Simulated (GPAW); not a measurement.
# Near-edge structure at the Se K edge of TiSe (Pnma)

Aim: the dependence of the Se K near-edge features of TiSe (Pnma) on volume.

Program: GPAW 26.7.0. Level of theory: X-ray absorption from dipole matrix elements to empty bands, plane-wave PAW LDA. Results are calculated unless marked as measured.

**1. The structure**

The structure is orthorhombic, space group Pnma (No. 62). The conventional cell has a = 6.462 Å, b = 3.494 Å, c = 6.222 Å, α = 90.00°, β = 90.00°, γ = 90.00°. Se has 6 Ti at 2.52 to 2.78 Å nearest. Nearest to Ti lie 6 Se at 2.52 to 2.78 Å. Farther neighbours and most contacts between anions are not listed.

Structure file:

```cif
data_structure
_symmetry_space_group_name_H-M 'Pnma'
_symmetry_Int_Tables_number 62
_cell_length_a 6.4620
_cell_length_b 3.4940
_cell_length_c 6.2220
_cell_angle_alpha 90.000
_cell_angle_beta 90.000
_cell_angle_gamma 90.000
_cell_volume 140.48
loop_
_atom_site_label
_atom_site_type_symbol
_atom_site_symmetry_multiplicity
_atom_site_Wyckoff_symbol
_atom_site_fract_x
_atom_site_fract_y
_atom_site_fract_z
_atom_site_occupancy
Se1 Se 4 c 0.78000 0.75000 0.58000 1
Ti1 Ti 4 c 0.99000 0.75000 0.19000 1
```

**2. Ground state of the crystal**

The ground state comes first: it tells whether the system has a gap, which decides how the excited electron is treated.

File scf.py:

```python
import numpy as np
from ase import Atoms
from ase.parallel import parprint, paropen
from gpaw import GPAW, PW, FermiDirac, Mixer, MixerDif, setup_paths
from gpaw.test import gen
setup_paths.insert(0, '.')
gen('Se', name='nch1s', xcname='LDA', corehole=(1, 0, 0), write_xml=True)
from gpaw.mpi import world
world.barrier()

atoms = Atoms('Se4Ti4',
    cell=[[6.462, 0, 0],
     [0, 3.494, 0],
     [0, 0, 6.222]],
    scaled_positions=[[0.78, 0.75, 0.58],
     [0.72, 0.25, 0.08],
     [0.28, 0.75, 0.92],
     [0.22, 0.25, 0.42],
     [0.99, 0.75, 0.19],
     [0.51, 0.25, 0.69],
     [0.49, 0.75, 0.31],
     [0.01, 0.25, 0.81]],
    pbc=True)
atoms.calc = calc = GPAW(legacy_gpaw=True, mode=PW(430), xc='LDA', setups={0: 'nch1s'},
    kpts={'size': (3, 6, 4), 'gamma': True}, occupations=FermiDirac(0.05),
    charge=0, mixer=Mixer(0.1, 5, 50), maxiter=150,
    convergence={'density': 0.0001}, txt='scf.txt')
energy = atoms.get_potential_energy() + calc.get_reference_energy()
ef = calc.get_fermi_level()
out = dict(energy=energy, fermi=ef, forces=atoms.get_forces().tolist())
parprint(f'all-electron energy {energy:.4f} eV, Fermi level {ef:.4f} eV')
ev = np.array([[calc.get_eigenvalues(k, s) for k in range(len(calc.get_ibz_k_points()))] for s in range(calc.get_number_of_spins())])
out['homo'], out['lumo'], out['counts'] = ev[ev < ef].max(), ev[ev > ef].min(), sorted(set((ev < ef).sum((0, 2)).tolist()))
out['filled'] = (ev[:, 0] < ef).sum(1).tolist()
import json
with paropen('out.json', 'w') as f:
    json.dump(out, f)
```

Launch:

```
$ OMP_NUM_THREADS=1 mpirun -n 2 gpaw python scf.py
```

Numbers of over 12 decimals in the logs are rounded to 6 here.

Output:

```text
Input parameters:
  convergence: {density: 0.0001}
  kpts: {gamma: True,
         size: (3, 6, 4)}
  maxiter: 150
  mixer: {backend: pulay,
          beta: 0.1,
          method: separate,
          nmaxold: 5,
          weight: 50}
  mode: {ecut: 430.0,
         name: pw}
  occupations: {fixmagmom: False,
                name: fermi-dirac,
                width: 0.05}
  setups: {0: nch1s}

Initialize ...

[... PAW data sets ...]

Reference energy: -356764.490793  # eV

Spin-paired calculation

[... convergence settings ...]
Symmetries present (total): 1
  [... symmetry matrices ...]

72 k-points: 3 x 6 x 4 Monkhorst-Pack grid + [0.000000,1/12,1/8]
38 k-points in the irreducible part of the Brillouin zone
       k-points in crystal coordinates                weights
   0:     0.00000000    0.00000000    0.00000000          1/72
   1:     0.00000000    0.00000000    0.25000000          2/72
   2:     0.00000000    0.00000000    0.50000000          1/72
   3:     0.00000000    0.16666667   -0.25000000          2/72
   4:     0.00000000    0.16666667    0.00000000          2/72
   5:     0.00000000    0.16666667    0.25000000          2/72
   6:     0.00000000    0.16666667    0.50000000          2/72
   7:     0.00000000    0.33333333   -0.25000000          2/72
   8:     0.00000000    0.33333333    0.00000000          2/72
   9:     0.00000000    0.33333333    0.25000000          2/72
          ...
  37:     0.33333333    0.50000000    0.50000000          2/72

Wave functions: Plane wave expansion
  Cutoff energy: 430.000 eV
  Number of coefficients (min, max): 2824, 2882
  Pulay-stress correction: 0.000000 eV/Ang^3 (de/decut=0.000000)
  Using FFTW library
  Wavefunction extrapolation:
    Improved wavefunction reuse through dual PAW basis

Occupation numbers: Fermi-Dirac:
  width: 0.0500  # eV

Eigensolver
   Davidson(niter=2)

Densities:
  Coarse grid: 32*18*30 grid
  Fine grid: 64*36*60 grid
  Total Charge: 0.000000

Density mixing:
  Method: separate
  Backend: pulay
  Linear mixing parameter: 0.1
  old densities: 5
  Width of damping distribution: 1.1
  Damping of long wavelength oscillations: 50

[... Hamiltonian set-up ...]
Number of atoms: 8
Number of atomic orbitals: 68
Number of bands in calculation: 48
Number of valence electrons: 72
Bands to converge: occupied

... initialized

Initializing position-dependent things.

Density initialized from atomic densities
Creating initial wave functions:
  48 bands from LCAO basis set

Positions:
   0 Se     5.040360    2.620500    3.608760    ( 0.0000,  0.0000,  0.0000)
   1 Se     4.652640    0.873500    0.497760    ( 0.0000,  0.0000,  0.0000)
   2 Se     1.809360    2.620500    5.724240    ( 0.0000,  0.0000,  0.0000)
   3 Se     1.421640    0.873500    2.613240    ( 0.0000,  0.0000,  0.0000)
   4 Ti     6.397380    2.620500    1.182180    ( 0.0000,  0.0000,  0.0000)
   5 Ti     3.295620    0.873500    4.293180    ( 0.0000,  0.0000,  0.0000)
   6 Ti     3.166380    2.620500    1.928820    ( 0.0000,  0.0000,  0.0000)
   7 Ti     0.064620    0.873500    5.039820    ( 0.0000,  0.0000,  0.0000)

Unit cell:
           periodic     x           y           z      points  spacing
  1. axis:    yes    6.462000    0.000000    0.000000    32     0.2019
  2. axis:    yes    0.000000    3.494000    0.000000    18     0.1941
  3. axis:    yes    0.000000    0.000000    6.222000    30     0.2074

  Lengths:   6.462000   3.494000   6.222000
  Angles:   90.000000  90.000000  90.000000

Effective grid spacing dv^(1/3) = 0.2011

iter:   1   -56.670946
iter:   2   -56.566749   -1.03  -1.36
iter:   3   -56.190847   -1.57  -1.41
iter:   4   -56.135563   -1.48  -1.61
iter:   5   -56.115523   -2.42  -1.90
iter:   6   -56.113668c  -3.30  -2.65
iter:   7   -56.113598c  -3.02  -2.73
iter:   8   -56.112163c  -4.27  -2.99
iter:   9   -56.112468c  -3.23  -3.03
iter:  10   -56.111868c  -3.82  -3.05
iter:  11   -56.111809c  -4.67  -3.50
iter:  12   -56.111588c  -4.89  -3.47
iter:  13   -56.111572c  -4.56  -3.57
iter:  14   -56.111584c  -5.29  -3.57
iter:  15   -56.111556c  -5.63  -3.85
iter:  16   -56.111560c  -6.28  -3.92
iter:  17   -56.111564c  -6.31  -4.09c
iter:  18   -56.111557c  -6.82  -4.19c
iter:  19   -56.111567c  -6.40  -4.24c
iter:  20   -56.111561c  -7.11  -4.40c
iter:  21   -56.111560c  -7.34  -4.67c
iter:  22   -56.111560c  -8.21c -4.77c

Converged after 22 iterations.

Dipole moment: (-0.000000, -0.000000, 0.000001) |e|*Ang

Energy contributions relative to reference atoms: (reference = -356764.490793)

Kinetic:        +59.039785
Potential:      -53.955738
External:        +0.000000
XC:             -60.731515
Entropy (-ST):   -0.040438
Local:           -0.443873
SIC:             +0.000000
--------------------------
Free energy:    -56.131779
Extrapolated:   -56.111560

Showing only first 2 kpts
 Kpt  Band  Eigenvalues  Occupancy
  0    34      8.97650    1.99862
  0    35      9.04399    1.99469
  0    36      9.40553    0.42759
  0    37      9.80789    0.00017

  1    34      9.03121    1.99588
  1    35      9.12442    1.97375
  1    36      9.62424    0.00683
  1    37      9.70882    0.00126

Fermi level: 9.34042

No gap
No difference between direct/indirect transitions

Forces in eV/Ang:
  0 Se    0.22043   -0.00000    0.00006
  1 Se   -0.22043    0.00000    0.00007
  2 Se    0.22043   -0.00000   -0.00006
  3 Se   -0.22043   -0.00000   -0.00007
  4 Ti    0.23372    0.00000    0.35833
  5 Ti   -0.23372   -0.00000    0.35831
  6 Ti    0.23372   -0.00000   -0.35832
  7 Ti   -0.23372    0.00000   -0.35833
Scalar-relativistic atomic LDA calculation for Se (Selenium, Z=34)
Core hole in 1s state (1s occupation: 2.0)
600 radial gridpoints.
|------------------------------------------------|
|------------------------------------------------|
[... the atom generator's iteration count ...]

Energy contributions:
-------------------------
Kinetic:    +2473.673807
XC:           -84.568572
Potential:  -4815.191637
-------------------------
Total:      -2426.086403

state      eigenvalue         ekin         rmax
-----------------------------------------------
1s^2.0 :  -458.454063   585.610500        0.029
2s^2.0 :   -58.944272   113.958427        0.165
2p^6.0 :   -51.926385   111.024402        0.132
3s^2.0 :    -7.811225    26.858720        0.503
3p^6.0 :    -5.612216    24.321149        0.500
3d^10.0:    -1.962010    19.216000        0.451
4s^2.0 :    -0.642093     3.714776        1.502
4p^4.0 :    -0.244602     2.288913        1.798
-----------------------------------------------
(units: Bohr and Hartree)

Generating PAW setup
Kinetic energy of the core from tauc = 2487.595922
Cutoffs:
rc(s)=1.600
rc(p)=1.900
rc(d)=1.600
rc(vbar)=1.440
rc(comp)=1.600
rc(nct)=1.900

Kinetic energy of the core states: 2457.088603
Charge: 0.0
Core electrons: 28.0
Valence electrons: 6.0
Pseudo-core charge: 1.089569
Shape function alpha=3.906
Pseudo-electron charge 7.390631
state    eigenvalue         norm
--------------------------------
4s(2) :    -0.642093     1.095786
*s    :     0.357907
4p(4) :    -0.244602     1.027373
*p    :     0.755398
*d    :     0.000000
--------------------------------

Diagonalizing with gridspacing h=0.050

state   all-electron     PAW
-------------------------------
4s:      -0.642093    -0.642657
4p:      -0.244602    -0.244988
*d:                    0.040490
*f:                    0.073581
-------------------------------
all-electron energy -356820.6024 eV, Fermi level 9.3404 eV
```

It took 66 s on 2 MPI ranks of Arm Neoverse V2, shared host; peak memory 0.27 GiB.

The mesh shows no gap, so the system is treated as a metal and the core electron is put at the Fermi level (neutral cell).

**3. Reference energy of the supercell**

The photon energy needs a difference of total energies, so the cell and mesh of the coming hole run are first run without a hole.

scf.py: that of step 2 with these lines changed.

```diff
@@ -10,17 +10,25 @@
 
-atoms = Atoms('Se4Ti4',
-    cell=[[6.462, 0, 0],
-     [0, 3.494, 0],
-     [0, 0, 6.222]],
-    scaled_positions=[[0.78, 0.75, 0.58],
-     [0.72, 0.25, 0.08],
-     [0.28, 0.75, 0.92],
-     [0.22, 0.25, 0.42],
-     [0.99, 0.75, 0.19],
-     [0.51, 0.25, 0.69],
-     [0.49, 0.75, 0.31],
-     [0.01, 0.25, 0.81]],
+atoms = Atoms('Se8Ti8',
+    cell=[[0, 6.988, 0],
+     [0, -3.494, -6.222],
+     [-6.462, 3.494, 0]],
+    scaled_positions=[[0.475, 0.42, 0.22],
+     [0.975, 0.42, 0.22],
+     [0.445, 0.92, 0.28],
+     [0.945, 0.92, 0.28],
+     [0.055, 0.08, 0.72],
+     [0.555, 0.08, 0.72],
+     [0.025, 0.58, 0.78],
+     [0.525, 0.58, 0.78],
+     [0.775, 0.81, 0.01],
+     [0.275, 0.81, 0.01],
+     [0.035, 0.31, 0.49],
+     [0.535, 0.31, 0.49],
+     [0.465, 0.69, 0.51],
+     [0.965, 0.69, 0.51],
+     [0.725, 0.19, 0.99],
+     [0.225, 0.19, 0.99]],
     pbc=True)
 atoms.calc = calc = GPAW(legacy_gpaw=True, mode=PW(430), xc='LDA', setups={0: 'nch1s'},
-    kpts={'size': (3, 6, 4), 'gamma': True}, occupations=FermiDirac(0.05),
+    kpts={'size': (3, 3, 3), 'gamma': True}, occupations=FermiDirac(0.1),
     charge=0, mixer=Mixer(0.1, 5, 50), maxiter=150,
```

Output:

```text
Input parameters:
  convergence: {density: 0.0001}
  kpts: {gamma: True,
         size: (3, 3, 3)}
  maxiter: 150
  mixer: {backend: pulay,
          beta: 0.1,
          method: separate,
          nmaxold: 5,
          weight: 50}
  mode: {ecut: 430.0,
         name: pw}
  occupations: {fixmagmom: False,
                name: fermi-dirac,
                width: 0.1}
  setups: {0: nch1s}

Initialize ...

[...]
4s(2) :    -0.642093     1.095786
*s    :     0.357907
4p(4) :    -0.244602     1.027373
*p    :     0.755398
*d    :     0.000000
--------------------------------

Diagonalizing with gridspacing h=0.050

state   all-electron     PAW
-------------------------------
4s:      -0.642093    -0.642657
4p:      -0.244602    -0.244988
*d:                    0.040490
*f:                    0.073581
-------------------------------
all-electron energy -713641.2155 eV, Fermi level 9.3604 eV
[key lines of the parts left out:]
Converged after 25 iterations.
Dipole moment: (-0.000000, 0.000000, 0.000000) |e|*Ang
Free energy:   -112.384442
Fermi level: 9.36040
```

Wall time 2.9 min (2 MPI ranks); peak memory 0.4 GiB.

Reference energy: -713641.216 eV with the cores included.

[end of part 1 of 3]

[Banner, clock and machine lines of the logs are left out without a mark of their own.]

[Logs are printed without paths, hosts, clocks, repeated set-up lines and the standing remarks that a program may print on its own settings, such as how far it seeks lower states.]

[Hosts, paths, dates, database ids (printed as entryN), source tags and the programs' standing remarks are cut or masked in the printed files.]

[Lists of maxima count a maximum above −3 eV only where it reaches 4 % of the highest in the window and stands out from its surroundings by 2 % of it (1.5 % where it reaches 55 %); shoulders and weaker maxima are passed over, and of the rest the first, up to two pre-edge ones and the few strongest are named.]
